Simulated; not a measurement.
**W-Au-W stack of (100) layers: lattice stability ahead of a resistivity run**

Question: is the lattice of W-Au-W stack of (100) layers stable, and if so, what are its coupling constant and resistivity?

Program: an electronic-structure code. Level of theory: DFT PBEsol, scalar-relativistic, plane waves, PAW. Results are calculated unless marked as measured.

Report form: the programs' logs are mostly left out.

## (1) Starting point

The cell holds 3 atoms: 2 W and 1 Au. Its edges and angles: a = 2.885 Å, b = 2.885 Å, c = 15.080 Å, α = 90.0°, β = 90.0°, γ = 90.0°. Vacuum lies along c.

## (2) Quick single point

One cheap point first: pressure, gap and cost.

File input.yaml:

```yaml
crystal:
  lattice:
    - [2.885, 0.0, 0.0]
    - [0.0, 2.885, 0.0]
    - [0.0, 0.0, 15.08]
  atoms:
    - { symbol: W, position: [0.0, 0.0, 0.36472149] }
    - { symbol: Au, position: [0.5, 0.5, 0.5] }
    - { symbol: W, position: [0.0, 0.0, 0.63527851] }
  periodic: [true, true, false]
kpoints:
  mp_grid: { grid: [6, 6, 1] }
hamiltonian:
  xc: pbesol
scf:
  occupations: { method: gaussian, width: 0.1 }
output:
  forces: true
  stress: true
  eigenvalues: true
```

Command:

```sh
$ dft run input.yaml --threads 4 --pin off --max-ram 16384MiB --backend cpu --events-out ev --progress --plain --runs-dir out
```

Wall time 2.9 s (4 threads of Arm Neoverse V1, shared host); peak memory 0.57 GiB.

Numbers from this step:

```
metallic on mesh  : yes
gap on the k-mesh : 0 eV
```

## (3) Relaxation

Lattice constant and positions set the bands and the force constants, so the cell is relaxed first.

input.yaml, the sections that differ from step 2:

```yaml
kpoints:
  mp_grid: { grid: [10, 10, 1] }
output:
  forces: true
  stress: true
  eigenvalues: true
  write_density: true
  write_potential: true
  elf: true
  volumetric_format: npy
relax:
  adjacent_minimum: "off"
  f_tol: 0.005
  max_steps: 80
  cell: { stress_2d_tol: 0.02 }
# crystal, hamiltonian, scf: as in step 2
```

Run time: 34 s. Hardware: 4 threads; peak memory 0.63 GiB.

Step by step:

```
step  energy less that of the first step (eV)  largest force component (eV/Å)  volume (Å³)
   1                                   0.0000                          0.5213       266.01
   2                                  -0.7885                          1.1433       240.71
   3                                  -1.2800                          0.7061       216.66
   4                                  -1.3426                          0.0684       216.61
   5                                  -1.3433                          0.0069       216.52
   6                                  -1.3433                          0.0010       216.60
   7                                  -1.3433                          0.0001       216.58
  8*                                  -1.3410                          0.0003       216.58
```

Relaxation steps marked * repeat the geometry before them on a plane-wave basis chosen anew for their cell, so energy and pressure can jump there.

The run keeps the 16 symmetry operations that it works with, so distortions that break them were not tested.

```
cell as run  before  after  change
      a (Å)   2.885  2.603  -9.8 %
      b (Å)   2.885  2.603  -9.8 %
```

The atoms that moved most (Å, along periodic axes as changes of fractional coordinates times the final cell, across vacuum about the mean position):

```
atom     dx     dy      dz  length
  W1  0.000  0.000  -0.223   0.223
  W3  0.000  0.000   0.223   0.223
```

The relaxed structure:

```xyz
3
Lattice="2.6032 0.0000 0.0000 0.0000 2.6032 0.0000 0.0000 0.0000 31.9600" Properties=species:S:1:pos:R:3
W     0.0000    0.0000    5.2769
Au    1.3016    1.3016    7.5400
W     0.0000    0.0000    9.8031
```

ELF in the ca plane at fractional y = 1.000, with atoms of W within 0.2 Å of it. It is the smooth field of the valence electrons, not physical close to the nuclei.

Ten even steps from '0' (0.00) to '9' (0.69), each cell a mean:
```
00000000111169579322222238759621110000000000
00000000122248996333333336998422211000000000
00000001234445764343333434675444321000000000
00000001346766555543333445556676531000000000
00000001245555554443333444555555421000000000
00000001233337985333333335897333321000000000
00000000122159898333223337989521210000000000
00000000111179249422222239519721110000000000
```
Columns run along c (16.0 Å, from fractional 0.00 to 0.50 of the cell), rows up along a (2.6 Å). Atoms in or near the plane, at fractional coordinates: W at (0.17, 0.00), W at (0.31, 0.00).

Electrostatic potential energy in the ca plane at fractional y = 1.000, with atoms of W within 0.2 Å of it. With pseudopotentials it is smooth inside the atoms' cores, unlike the true potential.

Ten even steps from '0' (-70 eV) to '9' (0 eV), each cell a mean:
```
99999999999851002789999873001589999999999999
99999999999873225899999985213689999999999999
99999999999987567899889987657899999999999999
99999999999998888999889998888999999999999999
99999999999988778999889998778899999999999999
99999999999975346899999986435799999999999999
99999999999852003789999973002589999999999999
99999999999840002689999862000489999999999999
```
Columns run along c (16.0 Å, from fractional 0.00 to 0.50 of the cell; values clipped at the 3rd and 97th percentile), rows up along a (2.6 Å). Atoms in or near the plane, at fractional coordinates: W at (0.17, 0.00), W at (0.31, 0.00).

Valence density in the ca plane at fractional y = 1.000, with atoms of W within 0.2 Å of it. It is the smooth field of the valence electrons, not physical close to the nuclei.

Ten even steps from '0' (0.0 e/Å³) to '9' (5.0 e/Å³), each cell a mean:
```
00000000000028995100000015998200000000000000
00000000000014762000000002674100000000000000
00000000000001221000000001221000000000000000
00000000000000110000000000110000000000000000
00000000000001110000000000111000000000000000
00000000000002541000000001453100000000000000
00000000000026994100000014897200000000000000
00000000000038896100000016989300000000000000
```
Columns run along c (16.0 Å, from fractional 0.00 to 0.50 of the cell), rows up along a (2.6 Å). Atoms in or near the plane, at fractional coordinates: W at (0.17, 0.00), W at (0.31, 0.00).

The relaxation ends with a largest force component of 2.8e-4 eV/Å.

## (4) Tight relaxation

Phonons are second derivatives about the minimum, so the remaining forces must be small: the thresholds are tightened.

input.yaml, the sections that differ from step 3:

```yaml
crystal:
  lattice:
    - [2.6031777998, 0.0, 0.0]
    - [0.0, 2.6031777998, 0.0]
    - [0.0, 0.0, 31.9599997232]
  atoms:
    - { symbol: W, position: [0.0, 0.0, 0.165110219] }
    - { symbol: Au, position: [0.5, 0.5, 0.2359199019] }
    - { symbol: W, position: [0.0, 0.0, 0.3067295848] }
  periodic: [true, true, false]
kpoints:
  mp_grid: { grid: [12, 12, 1] }
scf:
  occupations: { method: methfessel_paxton, width: 0.2 }
relax:
  adjacent_minimum: "off"
  f_tol: 0.001
  max_steps: 60
  cell: { stress_2d_tol: 0.002 }
# hamiltonian, output: as in step 3
```

It took 26 s on 4 threads; peak memory 0.58 GiB; 96 s of CPU time.

Relaxation path:

```
step  energy less that of the first step (eV)  largest force component (eV/Å)  volume (Å³)
   1                                   0.0000                          0.0749       216.58
   2                                   0.0022                          0.1675       215.02
   3                                  -0.0022                          0.0167       214.81
   4                                  -0.0024                          0.0072       215.36
   5                                  -0.0024                          0.0001       215.31
   6                                  -0.0023                          0.0001       215.31
```

The log counts 1 steps on a newly chosen plane-wave basis, not all of them marked here; energy and pressure can jump at such steps. Relaxation step 2 was tried and not accepted.

```
cell as run  before  after  change
      a (Å)   2.603  2.596  -0.3 %
      b (Å)   2.603  2.596  -0.3 %
```

The atoms that moved most (Å, along periodic axes as changes of fractional coordinates times the final cell, across vacuum about the mean position):

```
atom     dx     dy      dz  length
  W1  0.000  0.000  -0.019   0.019
  W3  0.000  0.000   0.019   0.019
```

The relaxed structure:

```xyz
3
Lattice="2.5955 0.0000 0.0000 0.0000 2.5955 0.0000 0.0000 0.0000 31.9600" Properties=species:S:1:pos:R:3
W     0.0000    0.0000    5.2582
Au    1.2978    1.2978    7.5400
W     0.0000    0.0000    9.8218
```

Valence density in the ca plane at fractional y = 0.000, with atoms of W within 0.2 Å of it. It is the smooth field of the valence electrons, not physical close to the nuclei.

Ten even steps from '0' (0.0 e/Å³) to '9' (5.0 e/Å³), each cell a mean:
```
00000000000028995100000015998300000000000000
00000000000014762000000002674100000000000000
00000000000001221000000001221000000000000000
00000000000000110000000000110000000000000000
00000000000001110000000000111000000000000000
00000000000013541000000001453100000000000000
00000000000027994100000014897200000000000000
00000000000039896100000015989300000000000000
```
Columns run along c (16.0 Å, from fractional 0.00 to 0.50 of the cell), rows up along a (2.6 Å). Atoms in or near the plane, at fractional coordinates: W at (0.16, 0.00), W at (0.31, 0.00).

Electrostatic potential energy in the ca plane at fractional y = 0.000, with atoms of W within 0.2 Å of it. With pseudopotentials it is smooth inside the atoms' cores, unlike the true potential.

Values in eV, 5 rows by 16 columns, each cell a mean:
```
  0   0   0  -2 -30 -63 -16  -4  -8 -53 -46  -5   0   0   0   0
  0   0   0  -1 -12 -29  -8  -7  -6 -23 -20  -3   0   0   0   0
  0   0   0  -1  -7 -14  -6  -9  -6 -12 -10  -2   0   0   0   0
  0   0   0  -2 -19 -44 -11  -6  -7 -36 -31  -3   0   0   0   0
  0   0   0  -2 -34 -68 -19  -4  -8 -58 -52  -5   0   0   0   0
```
Columns run along c (16.0 Å, from fractional 0.00 to 0.50 of the cell; values clipped at the 3rd and 97th percentile), rows up along a (2.6 Å). Atoms in or near the plane, at fractional coordinates: W at (0.16, 0.00), W at (0.31, 0.00).

ELF in the ca plane at fractional y = 0.000, with atoms of W within 0.2 Å of it. It is the smooth field of the valence electrons, not physical close to the nuclei.

Ten even steps from '0' (0.00) to '9' (0.68), each cell a mean:
```
00000000111269579322222238859721210000000000
00000001122248996333333336998422211000000000
00000001245445664443333444665445421000000000
00000001356765555543333455555676531000000000
00000001245555554443333444555555431000000000
00000001233337985333333334897433321000000000
00000000122269898333223337979622210000000000
00000000111278259322222239518721110000000000
```
Columns run along c (16.0 Å, from fractional 0.00 to 0.50 of the cell), rows up along a (2.6 Å). Atoms in or near the plane, at fractional coordinates: W at (0.16, 0.00), W at (0.31, 0.00).

The relaxation ends with a largest force component of 6.6e-5 eV/Å.

## (5) Phonons: q 2×2×1, k 6×6×1

Before any scattering is computed, the phonons show whether the structure is a minimum.

File input.yaml:

```yaml
crystal:
  lattice:
    - [2.5955196215, 0.0, 0.0]
    - [0.0, 2.5955196215, 0.0]
    - [0.0, 0.0, 31.9599997232]
  atoms:
    - { symbol: W, position: [0.0, 0.0, 0.1645229313] }
    - { symbol: Au, position: [0.5, 0.5, 0.2359199019] }
    - { symbol: W, position: [0.0, 0.0, 0.3073168725] }
  periodic: [true, true, false]
kpoints:
  mp_grid: { grid: [6, 6, 1] }
hamiltonian:
  xc: pbesol
scf:
  occupations: { method: methfessel_paxton, width: 0.2 }
output:
  eigenvalues: true
phonons:
  method: dfpt
  qmesh: [2, 2, 1]
  temperatures: { t_max: 1000, t_step: 50 }
  qpath:
    path: [[0.0, 0.0, 0.0], [0.0, 0.5, 0.0], [0.5, 0.5, 0.0], [0.0, 0.0, 0.0]]
    npoints: 10
```

It took 79 s on 4 threads; peak memory 0.83 GiB.

This step gave:

```
zero point energy                                                              : 0.06854 eV/cell
share of imaginary modes in the plain interpolation between solved wavevectors : 0.0081
highest frequency, solved or plainly interpolated                              : 243.1 cm⁻¹
```

Solved on the 2×2×1 mesh alone; all other wavevectors are interpolated. Phonon branches along the path, in cm⁻¹:

```
  point  branch 1  branch 2  branch 3  branch 4  branch 5  branch 6  branch 7  branch 8  branch 9
      Γ         0         0         0        52        52        79        79        98       136
halfway       -14        40        62        66       119       122       122       138       179
      X        15        22        43        78       133       142       166       176       243
halfway        67       109       118       155       159       159       164       171       235
      M        55       153       153       166       166       167       181       226       226
halfway        69       115       115       123       126       137       143       171       172
      Γ         0         0         0        52        52        79        79        98       136
```

Lowest modes at the softest wavevector of the mesh. The modes at q = (0.000, 0.500, 0.000) (shares of kinetic energy by element, %):

```
mode  frequency (cm⁻¹)  W %  Au %
   1              15.1  100     0
   2              21.5  100     0
   3              43.1    0   100
   4              77.7    4    96
   5             133.0  100     0
   6             141.6   99     1
```

Displacements in mode 1 (15.1 cm⁻¹), the largest set to 1, in the home cell:
```
W1  1.00 0.00 0.00
Au2 0.00 0.00 0.00
W3  1.00 0.00 0.00
```

Displacements in mode 2 (21.5 cm⁻¹), the largest set to 1, in the home cell:
```
W1   1.00  0.00  0.00
Au2  0.00  0.00  0.00
W3  -1.00  0.00  0.00
```

The modes has structure finer than the step of the table below, so its rows give means over 10 cm⁻¹, whole bins alone (the curve runs from -24.2 to 260 cm⁻¹). Peaks (cm⁻¹: height): Au 68.7: 0.0542, 107.9: 0.0137, 134.7: 0.0319, 147.2: 0.0133, 195.4: 0.0141, 211.5: 0.0215, 225.8: 0.0292; W 54.4: 0.0368, 70.5: 0.0430, 106.2: 0.0379, 134.7: 0.0926, 143.7: 0.0937, 154.4: 0.0891, 163.3: 0.0799.

Phonopy on the run's constants, 21x21x1 mesh, Gaussian sigma 2.0 cm⁻¹. The modes by wavenumber; means over each step; values in 1/cm⁻¹/cell:

```
wavenumber (cm⁻¹)       Au        W
              -10  0.00162  0.00381
                0   5.4e-4  0.00110
               10   4.2e-4  0.00189
               20  0.00243  0.00985
               30  0.00321   0.0149
               40  0.00278   0.0117
               50  0.00906   0.0299
               60   0.0261   0.0175
               70   0.0450   0.0315
               80   0.0262   0.0180
               90  0.00733   0.0238
              100  0.00606   0.0255
              110   0.0111   0.0306
              120  0.00448   0.0364
              130   0.0166   0.0623
              140   0.0141   0.0778
              150  0.00968   0.0762
              160  0.00833   0.0744
              170  0.00974   0.0426
              180  0.00845  0.00824
              190  0.00965   2.9e-4
              200   0.0105   1.4e-4
              210   0.0149   1.9e-4
              220   0.0171   1.4e-4
              230   0.0213   1.8e-4
              240   0.0127   1.3e-4
              250   3.8e-4   3.4e-6
```

No LO-TO term; unit eigenvectors of the mass-weighted matrix. Modes at Γ, with each element's share of the kinetic energy:

```
mode  frequency (cm⁻¹)  symmetry  W %  Au %
   1               0.0   unnamed   65    35
   2               0.0   unnamed   65    35
   3               0.0   unnamed   65    35
   4              52.4        Eg  100     0
   5              52.4        Eg  100     0
   6              79.3        Eu   35    65
   7              79.3        Eu   35    65
   8              98.0       A1g  100     0
   9             136.4       A2u   35    65
```

Displacements in mode 5 (52.4 cm⁻¹), the largest set to 1:
```
W1   1.00  0.00  0.00
Au2  0.00  0.00  0.00
W3  -1.00  0.00  0.00
```

Displacements in mode 9 (136.4 cm⁻¹), the largest set to 1:
```
W1   0.00  0.00 -0.54
Au2  0.00  0.00  1.00
W3   0.00  0.00 -0.54
```

Among the solved wavevectors the lowest mode, translations apart, is 15.1 cm⁻¹, so these are real on this k mesh.

## (6) Coupling and resistivity: q 3×3×1, k 9×9×1, scattering 12×12×1

Phonons, couplings and the Boltzmann equation in one run.

input.yaml: that of step 5 with these lines changed.

```diff
@@ -11,3 +11,3 @@
 kpoints:
-  mp_grid: { grid: [6, 6, 1] }
+  mp_grid: { grid: [9, 9, 1] }
 hamiltonian:
@@ -20,3 +20,3 @@
   method: dfpt
-  qmesh: [2, 2, 1]
+  qmesh: [3, 3, 1]
   temperatures: { t_max: 1000, t_step: 50 }
@@ -25 +25,4 @@
     npoints: 10
+  electrical_resistivity:
+    mesh: [12, 12, 1]
+    temperatures: [20.0, 50.0, 77.0, 100.0, 150.0, 200.0, 300.0, 400.0, 600.0, 800.0]
```

It took 3.5 min on 4 threads; peak memory 1.4 GiB.

The run ended with an error.

The program's message: “electrical resistivity: the mode of lowest frequency at the wavevector [0.0000, -0.5000, 0.0000] is imaginary, -130.73 cm⁻¹ (written negative): the force constants describe an unstable lattice; relax …”

The run stops because a mode is imaginary on the scattering mesh, where no scattering rate is defined; denser k meshes, other smearings and, between solved wavevectors, finer q meshes show whether the instability is real.

## (7) Electron–phonon run: q 4×4×1, k 12×12×1, scattering 20×20×1

The next rung changes the q mesh, which sets the reach of the force constants and couplings; the k mesh of the density and its response; the scattering mesh, which samples the Fermi surface.

input.yaml, the sections that differ from step 6:

```yaml
kpoints:
  mp_grid: { grid: [12, 12, 1] }
phonons:
  method: dfpt
  qmesh: [4, 4, 1]
  temperatures: { t_max: 1000, t_step: 50 }
  qpath:
    path: [[0.0, 0.0, 0.0], [0.0, 0.5, 0.0], [0.5, 0.5, 0.0], [0.0, 0.0, 0.0]]
    npoints: 10
  electrical_resistivity:
    mesh: [20, 20, 1]
    temperatures: [20.0, 50.0, 77.0, 100.0, 150.0, 200.0, 300.0, 400.0, 600.0, 800.0]
# crystal, hamiltonian, scf, output: as in step 6
```

Wall time 11 min (4 threads); peak memory 2.1 GiB.

The run ended with an error.

The program's message: “electrical resistivity: the mode of lowest frequency at the wavevector [0.0000, -0.5000, 0.0000] is imaginary, -93.93 cm⁻¹ (written negative): the force constants describe an unstable lattice; relax t …”

The run stops because a mode is imaginary on the scattering mesh, where no scattering rate is defined; denser k meshes, other smearings and, between solved wavevectors, finer q meshes show whether the instability is real.

## (8) Results

| Item | Value |
| --- | --- |
| lowest mode solved in a later run, q 4×4×1, k 12×12×1, scattering 20×20×1 | 93.9i cm⁻¹ |
| phonon run of the rows without a label of their own | PBEsol, q 2×2×1, k 6×6×1 |
| softest mode on the q mesh | 15.1 cm⁻¹ at q = (0, 0.5, 0) |
| highest frequency, solved or plainly interpolated | 243 cm⁻¹ |

No coupling constant or resistivity was obtained: the scattering run stopped at an imaginary mode. Spin–orbit coupling, left out here, matters for Au and W. The structure was built by hand as an ordered model, and its stability against other phases was not tested.

[Logs are printed without paths, hosts, clocks, repeated set-up lines and the standing remarks that a program may print on its own settings, such as how far it seeks lower states.]

[Hosts, paths, dates, database ids (printed as entryN), source tags and the programs' standing remarks are cut or masked in the printed files.]
